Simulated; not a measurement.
Records of electronic-structure calculations.

```cif
data_tises
_symmetry_space_group_name_H-M 'P 1'
_symmetry_Int_Tables_number 1
_cell_length_a 3.4100
_cell_length_b 3.4100
_cell_length_c 30.0000
_cell_angle_alpha 90.000
_cell_angle_beta 90.000
_cell_angle_gamma 120.000
_cell_volume 302.12
loop_
_atom_site_label
_atom_site_type_symbol
_atom_site_fract_x
_atom_site_fract_y
_atom_site_fract_z
_atom_site_occupancy
Ti1 Ti 0.00000 0.00000 0.33532 1
S2 S 0.33333 0.66667 0.38014 1
Se3 Se 0.66667 0.33333 0.28121 1
_calc_subject 'TiSeS monolayer, Janus: the cell at rest'
_calc_method 'DFT PBEsol, scalar-relativistic, plane waves, PAW'
_calc_program 'unnamed code'
_calc_settings_of_one_run 'cutoff 420 eV, 18×18×1 k-mesh, Methfessel-Paxton occupations, smearing width 0.15 eV'
_calc_cost '4 runs, 34 s in all on 8 threads of Arm Neoverse V1, shared host (the runs of this entry)'
_calc_notes 'Values taken over the cell’s volume include its vacuum. The starting cell was built on a prototype and not taken from a measurement.'
_calc_space_group_after_relaxation_within_0p01_a 'P3m1'
_calc_lattice_constant_a '3.410 Å'
_calc_lattice_constant_b '3.410 Å'
_calc_area_per_atom '3.36 Å²'
```

[Logs are printed without paths, hosts, clocks, repeated set-up lines and the standing remarks that a program may print on its own settings, such as how far it seeks lower states.]

[Hosts, paths, dates, database ids (printed as entryN), source tags and the programs' standing remarks are cut or masked in the printed files.]
